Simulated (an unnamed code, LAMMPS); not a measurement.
# Liquid K2CO3 at 1100 K (96 atoms): from LDA to hybrid functionals, part 3 of 4

Wanted: a ladder of functionals for liquid K2CO3 at 1100 K (96 atoms) at one geometry.

unnamed code; Kohn-Sham DFT, PBE, PAW (set soft_2), plane waves.

The cell: 16 C, 48 O and 32 K. The starting topology of bonds comes from the classical model. Sampling is at Γ alone, for a cell whose shortest periodic width is 12 Å.

So far. Step 5 (Functional r2SCAN (500 eV)): Forces differ from the reference by 228 meV/Å r.m.s., 10.0 % of their size; the pressure by -2.0 GPa and the gap by +0.57 eV. Step 6 (Functional LDA): Forces differ from the reference by 318 meV/Å r.m.s., 14 % of their size; the pressure by -4.1 GPa and the gap by -0.11 eV.

## (7) Functional HSE06, support functions

HSE06 mixes in a quarter of exact exchange at short range, which counters self-interaction, at a higher cost. Besides, the program derives a nominal cutoff of 464 eV for this run, against the reference's 420 and the basis becomes support functions.

This step: Kohn-Sham DFT, HSE06, PAW (set soft_2), localised support functions (medium) (unnamed code).

input.yaml reads:

```yaml
crystal:
  lattice:
    - [12.39543, 0.0, 0.0]
    - [0.0, 12.39543, 0.0]
    - [0.0, 0.0, 12.39543]
  atoms:
    [... the 96 atom lines of step 3 ...]
kpoints:
  mp_grid: { grid: [1, 1, 1] }
hamiltonian:
  xc: hse06
scf:
  occupations: { method: fixed }
  eigensolver: { kind: { support_functions: { accuracy: medium } } }
  max_iter: 150
output:
  forces: true
  stress: true
  populations: true
  dos:
    method: { smearing: { sigma: 0.08 } }
    de: 0.1
    projected: { site_lists: { C: [C], K: [K], O: [O] } }
```

Started as:

```sh
dft run input.yaml --threads 6 --pin off --max-ram 102400MiB --backend cuda --events-out ev --progress --plain --runs-dir out
```

Log:

```text
Warning: scf.eigensolver.kind.support_functions: disabling space-group detection — the functions' gradient is summed over unrotated k-points, so no spatial operation reduces the k-mesh or symmetrises the density; time reversal is kept, so that k and −k are solved as one point where they differ and the mesh holds both, and exact exchange and, on two spinor components, a DFT+U term hold to it where the run has them: [...]
Warning: basis.ecutwfc = 464 eV, auto-derived: no grid that the accuracy of the support functions lays serves the files at the lower one that their records recommend; a deck with other species or settings can derive another value
settings of this run that can trade accuracy for cost: scf.eigensolver.kind.support_functions [...]
[...]
GPU FFT provider: cuFFT
GPU libraries: cuBLAS 13.8.2, cuFFT 12.4.0, cuSOLVER 12.3.4
Crystal: 96 atoms, lattice volume = 1904.517 Å³
Basis set: ecut = 464 eV, 43147 PW (Γ), exchange–correlation on 180×180×180 points (8 copies of the dense FFT grid, shifted against one another)
Bands: 384, of which v1, the nominal top of the filled ones, is band 320 counted from 1 (319 counted from 0)
Symmetry: 1 space group operations
k-points: 1
[...]
GPU buffer pool allocated for 729000 grid points (all kernels)
Eigensolver: Support functions (medium, 72×72×72 points, laid for a spacing of at most 0.183426 Å, radius 4.332581 Å, up to 4.617406 Å in less dense regions, 2 sites without an atom, 2 species' potentials softened for the grid, 3 wholly corrected for its errors in the mean over positions, [...]
[...]
Frozen-core exchange: fock
SCF iter   1: F=—  HF=-80508.566761 eV  |F-HF|=—  |Δ(HF+E_count)|=         —  Δρ=7.40e-2  dr2=1.26e2  ethr=1.00e-1
[...]
SCF iter  17: F=-80507.891752 eV  HF=-80507.891752 eV  |F-HF|=1.22e-7  |Δ(HF+E_count)|=   3.26e-6  Δρ=1.97e-6  dr2=2.01e-7  ethr=1.55e-10
No other occupation of the levels around the gap (2.747 eV) was tried. Of the excitations found among 13 occupied and 13 unoccupied levels over 6.32 eV the one that comes closest to being self-consistent, from an occupied level near O atom 6 (100 % of it band 319) into an unoccupied one near K atom 89 (96 % of it band 320), [...]
SCF 1 converged in 17 iterations: F = -80507.903682 eV  dr2 = 2.01e-7
[...]
output.dos: on the support functions the solved levels are converged up to 6.398 eV from the Fermi level, so that the curves end at 5.857 eV, below the run's highest bands: a larger scf.n_extra_bands or scf.max_iter (beside forces or a stress its default or more) can extend them
SCF converged after 17 iterations
[...]
Free energy (F): -80507.903682 eV
Frozen-core exchange: fock
[...]
Internal energy: -80507.903682 eV  (E = F + TS)
E sigma→0 (E₀):  -80507.903682 eV
Fermi energy:    2.683696 eV
[...]
Σ components = -80507.903682   (vs F -80507.903682, Δ=0.00e0)
Long-range exchange: its coarse grid errs by some 3.8e-4 eV a cell, by an estimate without the compensation charges of PAW files and what lies past its reach
--- Forces (eV/Å), atoms counted from 1 ---
  atom   1  C      0.15986571     2.23788016    -3.39889509
  atom   2  O     -0.91531639     3.06849839     5.07587308
  atom   3  O      1.87972431     1.60791367    -1.51451586
  atom   4  O     -1.93924204    -6.43550369    -0.54567238
[...]
atom  96  K     -0.32401951    -0.01637836    -0.15784132
  max |Σ_I F_I| component: 7.77e-4 eV/Å
--- Stress (GPa, compression-positive) ---
        1.016679       0.404661      -0.740284
        0.404660       1.848210       0.659460
       -0.740285       0.659461       0.907810
  P = ⅓ Tr σ = 1.2576 GPa (12.576 kbar)
--- Band table (eV) ---
[...]
guard bands above this table: 26 of the run's 384 bands (output.publish_guard_bands: true publishes all)
--- Löwdin populations: 96 sites ---
  site symbol       q [e]
     0      C      3.2847
     1      O      6.6814
     2      O      6.7238
[...]
95      K      8.1468
  spilling = 0.008166 (of n_electrons = 640.000000)
```

Run time: 25 s. Hardware: 1 × NVIDIA H100 80GB HBM3 with 6 threads of AMD EPYC 7R13 (Zen 3), shared host; peak memory 2.2 GiB; 46 s of CPU time.

That memory is the host's; the program planned up to 11 GiB on the GPU.

The program notes that the band table was not solved further than the SCF left it and it switched symmetry off.

Keys that differ from the reference: hamiltonian.xc = "hse06", support_functions.accuracy = "medium" and scf.max_iter = 150.

Forces differ from the reference by 422 meV/Å r.m.s., 19 % of their size; the pressure by -2.2 GPa and the gap by +1.4 eV. The two runs also began from different starting densities, which bears on cycles and time. Against plane waves with the same functional the forces differ by 6.2 meV/Å r.m.s.

## (8) Functional PBE0

PBE0 mixes in a quarter of exact exchange at all ranges.

This step: Kohn-Sham DFT, PBE0, PAW (set soft_2), plane waves (unnamed code).

input.yaml, the sections that differ from step 7:

```yaml
hamiltonian:
  xc: pbe0
scf:
  occupations: { method: fixed }
output:
  forces: true
  stress: true
  populations: true
  dos:
    method: { smearing: { sigma: 0.08 } }
    de: 0.1
    projected: { site_lists: { C: [C], K: [K], O: [O] } }
  eigenvalues: true
# crystal, kpoints: as in step 7
```

Log:

```text
[...]
GPU FFT provider: cuFFT
GPU libraries: cuBLAS 13.8.2, cuFFT 12.4.0, cuSOLVER 12.3.4
Crystal: 96 atoms, lattice volume = 1904.517 Å³
Basis set: ecut = 420 eV, 37385 PW (Γ), exchange–correlation on 180×180×180 points (8 copies of the dense FFT grid, shifted against one another)
Bands: 416, of which v1, the nominal top of the filled ones, is band 320 counted from 1 (319 counted from 0)
Symmetry: 1 space group operations
[...]
k-points: 1
[...]
GPU buffer pool allocated for 729000 grid points (all kernels)
[...]
SCF iter   1: F=—  HF=-80489.568670 eV  |F-HF|=—  |Δ(HF+E_count)|=         —  Δρ=2.45e-3  dr2=2.01e-1  ethr=1.77e-3  ⟨swp⟩=14.0  Hψ=2800  notcnv=0  reapply=1
[...]
SCF iter   5: F=-80489.615326 eV  HF=-80489.615212 eV  |F-HF|=1.14e-4  |Δ(HF+E_count)|=   1.20e-3  Δρ=1.11e-4  dr2=1.57e-4  ethr=2.41e-8  ⟨swp⟩=4.0  Hψ=2169  notcnv=0
SCF 1 stopped early in 5 iterations: F = -80489.615326 eV  dr2 = 1.57e-4
[...]
GPU FFT provider: cuFFT
GPU libraries: cuBLAS 13.8.2, cuFFT 12.4.0, cuSOLVER 12.3.4
[...]
GPU buffer pool allocated for 729000 grid points (all kernels)
[...]
Exchange kernel: α = 0.2500, full range, Wigner–Seitz truncation, v(0) = 5265.8207 eV·Å³, q-mesh 1×1×1, nearest image of the exchange supercell L = 12.40 Å, pair-density grid 60×60×60, without the augmentation charges, whose exchange is taken in its separable form (sized by the pseudopotential files, 81×81×81 at the most)
Frozen-core exchange: fock
SCF iter   1: F=—  HF=-80519.877158 eV  |F-HF|=—  |Δ(HF+E_count)|=         —  Δρ=6.97e-3  dr2=8.40e-1  ethr=2.45e-7  ⟨swp⟩=12.0  Hψ=3428  notcnv=0  reapply=1
[...]
SCF iter   6: F=—  HF=-80519.853522 eV  |F-HF|=—  |Δ(HF+E_count)|=   1.25e-3  Δρ=1.31e-4  dr2=3.13e-4  ethr=2.45e-7  ⟨swp⟩=4.0  Hψ=1316  notcnv=0
SCF iter   7: F=-80519.853430 eV  HF=-80519.853440 eV  |F-HF|=1.02e-5  |Δ(HF+E_count)|=   8.14e-5  Δρ=4.17e-5  dr2=3.74e-5  ethr=4.56e-8  ⟨swp⟩=4.0  Hψ=1128  notcnv=0
SCF 2 stopped early in 7 iterations: F = -80519.853430 eV  dr2 = 3.74e-5
[...]
hybrid outer 1: dexx = +3.033e-1 eV, tail = 2.91e-4 eV
GPU FFT provider: cuFFT
GPU libraries: cuBLAS 13.8.2, cuFFT 12.4.0, cuSOLVER 12.3.4
GPU buffer pool allocated for 729000 grid points (all kernels)
[...]
Frozen-core exchange: fock
SCF iter   1: F=—  HF=-80519.852324 eV  |F-HF|=—  |Δ(HF+E_count)|=         —  Δρ=5.60e-5  dr2=3.17e-5  ethr=2.27e-7  ⟨swp⟩=7.0  Hψ=1175  notcnv=0
[...]
SCF iter   6: F=—  HF=-80519.852327 eV  |F-HF|=—  |Δ(HF+E_count)|=   3.59e-7  Δρ=1.65e-6  dr2=1.82e-8  ethr=3.67e-12 (applied; sched 1.00e-12)  ⟨swp⟩=15.0  Hψ=1900  notcnv=0  reapply=1
SCF iter   7: F=-80519.852327 eV  HF=-80519.852327 eV  |F-HF|=3.93e-10  |Δ(HF+E_count)|=   6.34e-9  Δρ=3.76e-7  dr2=5.25e-9  ethr=6.50e-12 (applied; sched 1.00e-12)  ⟨swp⟩=3.0  Hψ=928  notcnv=0
SCF 3 converged in 7 iterations: F = -80519.852327 eV  dr2 = 5.25e-9
[...]
Free energy (F): -80519.852328 eV
Frozen-core exchange: fock
[...]
Internal energy: -80519.852328 eV  (E = F + TS)
E sigma→0 (E₀):  -80519.852328 eV
Fermi energy:    2.274847 eV
[...]
Σ components = -80519.852328   (vs F -80519.852328, Δ=1.46e-11)
--- Forces (eV/Å), atoms counted from 1 ---
  atom   1  C      0.16377149     2.24068155    -3.40139898
  atom   2  O     -0.91878830     3.07515387     5.08799328
  atom   3  O      1.88469598     1.61315479    -1.52154054
  atom   4  O     -1.94576743    -6.45022495    -0.54640257
[...]
atom  96  K     -0.32599991    -0.01549307    -0.16099747
  max |Σ_I F_I| component: 3.31e-4 eV/Å
--- Stress (GPa, compression-positive) ---
        1.005001       0.404519      -0.743878
        0.404519       1.840243       0.664502
       -0.743880       0.664503       0.892575
  P = ⅓ Tr σ = 1.2459 GPa (12.459 kbar)
--- Band table (eV) ---
[...]
--- Löwdin populations: 96 sites ---
  site symbol       q [e]
     0      C      3.2841
     1      O      6.6818
     2      O      6.7242
[...]
95      K      8.1468
  spilling = 0.008145 (of n_electrons = 640.000000)
```

The job ended after 52 s (1 × NVIDIA H100 80GB HBM3 with 6 threads; peak memory 4.7 GiB; 3.4 min of CPU time).

That memory is the host's; the program planned up to 5.6 GiB on the GPU.

Forces differ from the reference by 419 meV/Å r.m.s., 18 % of their size; the pressure by -2.2 GPa and the gap by +2.2 eV.

## (9) Functional PBEsol

PBEsol restores the gradient expansion of exchange for slowly varying densities and usually gives shorter bonds in solids than PBE.

This step: Kohn-Sham DFT, PBEsol, PAW (set soft_2), plane waves (unnamed code).

Changes to input.yaml since step 8:

```diff
@@ -10,3 +10,3 @@
 hamiltonian:
-  xc: pbe0
+  xc: pbesol
 scf:
```

Log:

```text
[...]
GPU FFT provider: cuFFT
GPU libraries: cuBLAS 13.8.2, cuFFT 12.4.0, cuSOLVER 12.3.4
Crystal: 96 atoms, lattice volume = 1904.517 Å³
Basis set: ecut = 420 eV, 37385 PW (Γ), exchange–correlation on 180×180×180 points (8 copies of the dense FFT grid, shifted against one another)
Bands: 416, of which v1, the nominal top of the filled ones, is band 320 counted from 1 (319 counted from 0)
Symmetry: 1 space group operations
[...]
k-points: 1
[...]
GPU buffer pool allocated for 729000 grid points (all kernels)
[...]
SCF iter   1: F=—  HF=-79409.062452 eV  |F-HF|=—  |Δ(HF+E_count)|=         —  Δρ=6.91e-3  dr2=7.30e-1  ethr=1.77e-3  ⟨swp⟩=5.0  Hψ=1472  notcnv=0  defer=94
[...]
SCF iter  10: F=—  HF=-79408.920251 eV  |F-HF|=—  |Δ(HF+E_count)|=   1.39e-6  Δρ=3.46e-6  dr2=2.76e-7  ethr=2.28e-10  ⟨swp⟩=2.0  Hψ=613  notcnv=0  defer=94
SCF iter  11: F=-79408.920252 eV  HF=-79408.920252 eV  |F-HF|=4.99e-8  |Δ(HF+E_count)|=   3.73e-7  Δρ=1.25e-6  dr2=3.87e-8  ethr=1.56e-11  ⟨swp⟩=17.0  Hψ=2788  notcnv=0
SCF 1 converged in 11 iterations: F = -79408.920252 eV  dr2 = 3.87e-8
[...]
SCF converged after 11 iterations
Free energy (F): -79408.920252 eV
[...]
Internal energy: -79408.920252 eV  (E = F + TS)
E sigma→0 (E₀):  -79408.920252 eV
Fermi energy:    3.808836 eV
[...]
Σ components = -79408.920252   (vs F -79408.920252, Δ=0.00e0)
--- Forces (eV/Å), atoms counted from 1 ---
  atom   1  C      0.38669772     2.16320855    -3.19157161
  atom   2  O     -1.13032128     3.43070239     5.61097320
  atom   3  O      2.18148843     1.92318150    -2.07199392
  atom   4  O     -2.24415858    -7.03884585    -0.69601731
[...]
atom  96  K     -0.34051127     0.00833382    -0.20417283
  max |Σ_I F_I| component: 1.25e-4 eV/Å
--- Stress (GPa, compression-positive) ---
        1.769132       0.386315      -0.939571
        0.386315       2.423328       1.010604
       -0.939572       1.010605       1.287423
  P = ⅓ Tr σ = 1.8266 GPa (18.266 kbar)
--- Band table (eV) ---
[...]
--- Löwdin populations: 96 sites ---
  site symbol       q [e]
     0      C      3.3500
     1      O      6.6422
     2      O      6.6833
[...]
95      K      8.1641
  spilling = 0.008625 (of n_electrons = 640.000000)
```

Elapsed: 3.2 s, on 1 × NVIDIA H100 80GB HBM3 with 6 threads; peak memory 1.2 GiB; 5 s of CPU time.

That memory is the host's; the program planned up to 5 GiB on the GPU.

Forces differ from the reference by 116 meV/Å r.m.s., 5.1 % of their size; the pressure by -1.6 GPa and the gap by +0.070 eV.

## (10) Functional B3LYP

B3LYP mixes in a fifth of exact exchange at all ranges, with LYP correlation.

This step: Kohn-Sham DFT, B3LYP, PAW (set soft_2), plane waves (unnamed code).

Changes to input.yaml since step 9:

```diff
@@ -10,3 +10,3 @@
 hamiltonian:
-  xc: pbesol
+  xc: b3lyp
 scf:
```

Log:

```text
[...]
GPU FFT provider: cuFFT
GPU libraries: cuBLAS 13.8.2, cuFFT 12.4.0, cuSOLVER 12.3.4
Crystal: 96 atoms, lattice volume = 1904.517 Å³
Basis set: ecut = 420 eV, 37385 PW (Γ), exchange–correlation on 180×180×180 points (8 copies of the dense FFT grid, shifted against one another)
Bands: 416, of which v1, the nominal top of the filled ones, is band 320 counted from 1 (319 counted from 0)
Symmetry: 1 space group operations
[...]
k-points: 1
[...]
GPU buffer pool allocated for 729000 grid points (all kernels)
[...]
SCF iter   1: F=—  HF=-80757.290367 eV  |F-HF|=—  |Δ(HF+E_count)|=         —  Δρ=9.33e-3  dr2=1.05e0  ethr=1.77e-3  ⟨swp⟩=14.0  Hψ=2801  notcnv=0  reapply=1
[...]
SCF iter   5: F=—  HF=-80757.035744 eV  |F-HF|=—  |Δ(HF+E_count)|=   3.58e-3  Δρ=1.54e-4  dr2=2.90e-4  ethr=2.94e-6  ⟨swp⟩=4.0  Hψ=1074  notcnv=0
SCF iter   6: F=-80757.035846 eV  HF=-80757.035877 eV  |F-HF|=3.05e-5  |Δ(HF+E_count)|=   1.33e-4  Δρ=8.25e-5  dr2=9.40e-5  ethr=4.54e-8  ⟨swp⟩=6.0  Hψ=1406  notcnv=0
SCF 1 stopped early in 6 iterations: F = -80757.035846 eV  dr2 = 9.40e-5
[...]
GPU FFT provider: cuFFT
GPU libraries: cuBLAS 13.8.2, cuFFT 12.4.0, cuSOLVER 12.3.4
[...]
GPU buffer pool allocated for 729000 grid points (all kernels)
[...]
Frozen-core exchange: fock
SCF iter   1: F=—  HF=-80805.339878 eV  |F-HF|=—  |Δ(HF+E_count)|=         —  Δρ=5.85e-3  dr2=5.96e-1  ethr=1.47e-7  ⟨swp⟩=14.0  Hψ=3484  notcnv=0  reapply=1
[...]
SCF iter   6: F=—  HF=-80805.275801 eV  |F-HF|=—  |Δ(HF+E_count)|=   3.67e-3  Δρ=2.67e-4  dr2=1.20e-3  ethr=1.07e-7  ⟨swp⟩=6.0  Hψ=1424  notcnv=0
SCF iter   7: F=-80805.275437 eV  HF=-80805.275451 eV  |F-HF|=1.37e-5  |Δ(HF+E_count)|=   3.50e-4  Δρ=4.67e-5  dr2=2.82e-5  ethr=1.07e-7  ⟨swp⟩=4.0  Hψ=1208  notcnv=0
SCF 2 stopped early in 7 iterations: F = -80805.275437 eV  dr2 = 2.82e-5
[...]
hybrid outer 1: dexx = +1.535e-1 eV, tail = 1.49e-4 eV
GPU FFT provider: cuFFT
GPU libraries: cuBLAS 13.8.2, cuFFT 12.4.0, cuSOLVER 12.3.4
GPU buffer pool allocated for 729000 grid points (all kernels)
[...]
Frozen-core exchange: fock
SCF iter   1: F=—  HF=-80805.275044 eV  |F-HF|=—  |Δ(HF+E_count)|=         —  Δρ=5.07e-5  dr2=2.90e-5  ethr=1.16e-7  ⟨swp⟩=7.0  Hψ=1152  notcnv=0
[...]
SCF iter   5: F=—  HF=-80805.275039 eV  |F-HF|=—  |Δ(HF+E_count)|=   4.68e-8  Δρ=8.55e-7  dr2=1.32e-8  ethr=2.77e-11  ⟨swp⟩=4.0  Hψ=1054  notcnv=0
SCF iter   6: F=-80805.275039 eV  HF=-80805.275039 eV  |F-HF|=8.54e-9  |Δ(HF+E_count)|=   7.89e-8  Δρ=1.02e-6  dr2=1.15e-8  ethr=3.49e-12 (applied; sched 1.00e-12)  ⟨swp⟩=14.0  Hψ=1748  notcnv=0  reapply=1
SCF 3 converged in 6 iterations: F = -80805.275039 eV  dr2 = 1.15e-8
[...]
Free energy (F): -80805.275040 eV
Frozen-core exchange: fock
[...]
Internal energy: -80805.275040 eV  (E = F + TS)
E sigma→0 (E₀):  -80805.275040 eV
Fermi energy:    2.554768 eV
[...]
Σ components = -80805.275040   (vs F -80805.275040, Δ=0.00e0)
--- Forces (eV/Å), atoms counted from 1 ---
  atom   1  C      0.18024931     2.18332481    -3.33298735
  atom   2  O     -0.97812044     3.18419203     5.23617934
  atom   3  O      2.00569340     1.72871307    -1.72112023
  atom   4  O     -2.01621317    -6.61704442    -0.58354627
[...]
atom  96  K     -0.31775124    -0.01798244    -0.14314744
  max |Σ_I F_I| component: 2.12e-4 eV/Å
--- Stress (GPa, compression-positive) ---
        2.004684       0.427039      -0.796427
        0.427039       2.696975       0.771153
       -0.796425       0.771152       1.764526
  P = ⅓ Tr σ = 2.1554 GPa (21.554 kbar)
--- Band table (eV) ---
[...]
--- Löwdin populations: 96 sites ---
  site symbol       q [e]
     0      C      3.2785
     1      O      6.6801
     2      O      6.7224
[...]
95      K      8.1512
  spilling = 0.008212 (of n_electrons = 640.000000)
```

The job ended after 49 s (1 × NVIDIA H100 80GB HBM3 with 6 threads; peak memory 4.7 GiB).

That memory is the host's; the program planned up to 5.6 GiB on the GPU.

Forces differ from the reference by 316 meV/Å r.m.s., 14 % of their size; the pressure by -1.3 GPa and the gap by +1.8 eV.

## (11) Functional PBE0, support functions

PBE0 mixes in a quarter of exact exchange at all ranges. Besides, the program derives a nominal cutoff of 464 eV for this run, against the reference's 420 and the basis becomes support functions.

This step: Kohn-Sham DFT, PBE0, PAW (set soft_2), localised support functions (medium) (unnamed code).

input.yaml, the sections that differ from step 10:

```yaml
hamiltonian:
  xc: pbe0
scf:
  occupations: { method: fixed }
  eigensolver: { kind: { support_functions: { accuracy: medium } } }
  max_iter: 150
output:
  forces: true
  stress: true
  populations: true
  dos:
    method: { smearing: { sigma: 0.08 } }
    de: 0.1
    projected: { site_lists: { C: [C], K: [K], O: [O] } }
# crystal, kpoints: as in step 10
```

Log:

```text
[...]
GPU FFT provider: cuFFT
GPU libraries: cuBLAS 13.8.2, cuFFT 12.4.0, cuSOLVER 12.3.4
Crystal: 96 atoms, lattice volume = 1904.517 Å³
Basis set: ecut = 464 eV, 43147 PW (Γ), exchange–correlation on 180×180×180 points (8 copies of the dense FFT grid, shifted against one another)
Bands: 384, of which v1, the nominal top of the filled ones, is band 320 counted from 1 (319 counted from 0)
Symmetry: 1 space group operations
k-points: 1
[...]
GPU buffer pool allocated for 729000 grid points (all kernels)
[...]
Frozen-core exchange: fock
SCF iter   1: F=—  HF=-80521.106070 eV  |F-HF|=—  |Δ(HF+E_count)|=         —  Δρ=7.36e-2  dr2=1.26e2  ethr=1.00e-1
[...]
SCF iter  15: F=—  HF=-80520.280964 eV  |F-HF|=—  |Δ(HF+E_count)|=   7.40e-4  Δρ=4.76e-6  dr2=5.30e-7  ethr=3.03e-10  κ⁻¹=7.1e-5(r=8)
SCF iter  16: F=-80520.280970 eV  HF=-80520.280970 eV  |F-HF|=1.39e-7  |Δ(HF+E_count)|=   6.14e-6  Δρ=3.07e-6  dr2=2.16e-7  ethr=8.29e-11
[...]
SCF 1 converged in 16 iterations: F = -80520.293498 eV  dr2 = 2.16e-7
[...]
SCF converged after 16 iterations
[...]
Free energy (F): -80520.293498 eV
Frozen-core exchange: fock
[...]
Internal energy: -80520.293498 eV  (E = F + TS)
E sigma→0 (E₀):  -80520.293498 eV
Fermi energy:    2.274281 eV
[...]
Σ components = -80520.293498   (vs F -80520.293498, Δ=0.00e0)
--- Forces (eV/Å), atoms counted from 1 ---
  atom   1  C      0.15759064     2.23739991    -3.39864152
  atom   2  O     -0.91366687     3.06553643     5.07215005
  atom   3  O      1.87766360     1.60775969    -1.51261527
  atom   4  O     -1.93817790    -6.43190440    -0.54276708
[...]
atom  96  K     -0.32595374    -0.01552813    -0.16089708
  max |Σ_I F_I| component: 1.56e-3 eV/Å
--- Stress (GPa, compression-positive) ---
        0.977106       0.404273      -0.738568
        0.404273       1.814822       0.657741
       -0.738570       0.657743       0.870847
  P = ⅓ Tr σ = 1.2209 GPa (12.209 kbar)
--- Band table (eV) ---
[...]
--- Löwdin populations: 96 sites ---
  site symbol       q [e]
     0      C      3.2843
     1      O      6.6816
     2      O      6.7240
[...]
95      K      8.1467
  spilling = 0.008162 (of n_electrons = 640.000000)
```

It took 60 s on 1 × NVIDIA H100 80GB HBM3 with 6 threads; peak memory 2.3 GiB.

That memory is the host's; the program planned up to 15.8 GiB on the GPU.

Keys that differ from the reference: hamiltonian.xc = "pbe0", support_functions.accuracy = "medium" and scf.max_iter = 150.

Forces differ from the reference by 424 meV/Å r.m.s., 19 % of their size; the pressure by -2.2 GPa and the gap by +2.2 eV. The two runs also began from different starting densities, which bears on cycles and time. Against plane waves with the same functional the forces differ by 6.2 meV/Å r.m.s.

(Continued in part 4 of 4.)

[Logs are printed without paths, hosts, clocks, repeated set-up lines and the standing remarks that a program may print on its own settings, such as how far it seeks lower states.]

[Hosts, paths, dates, database ids (printed as entryN), source tags and the programs' standing remarks are cut or masked in the printed files.]
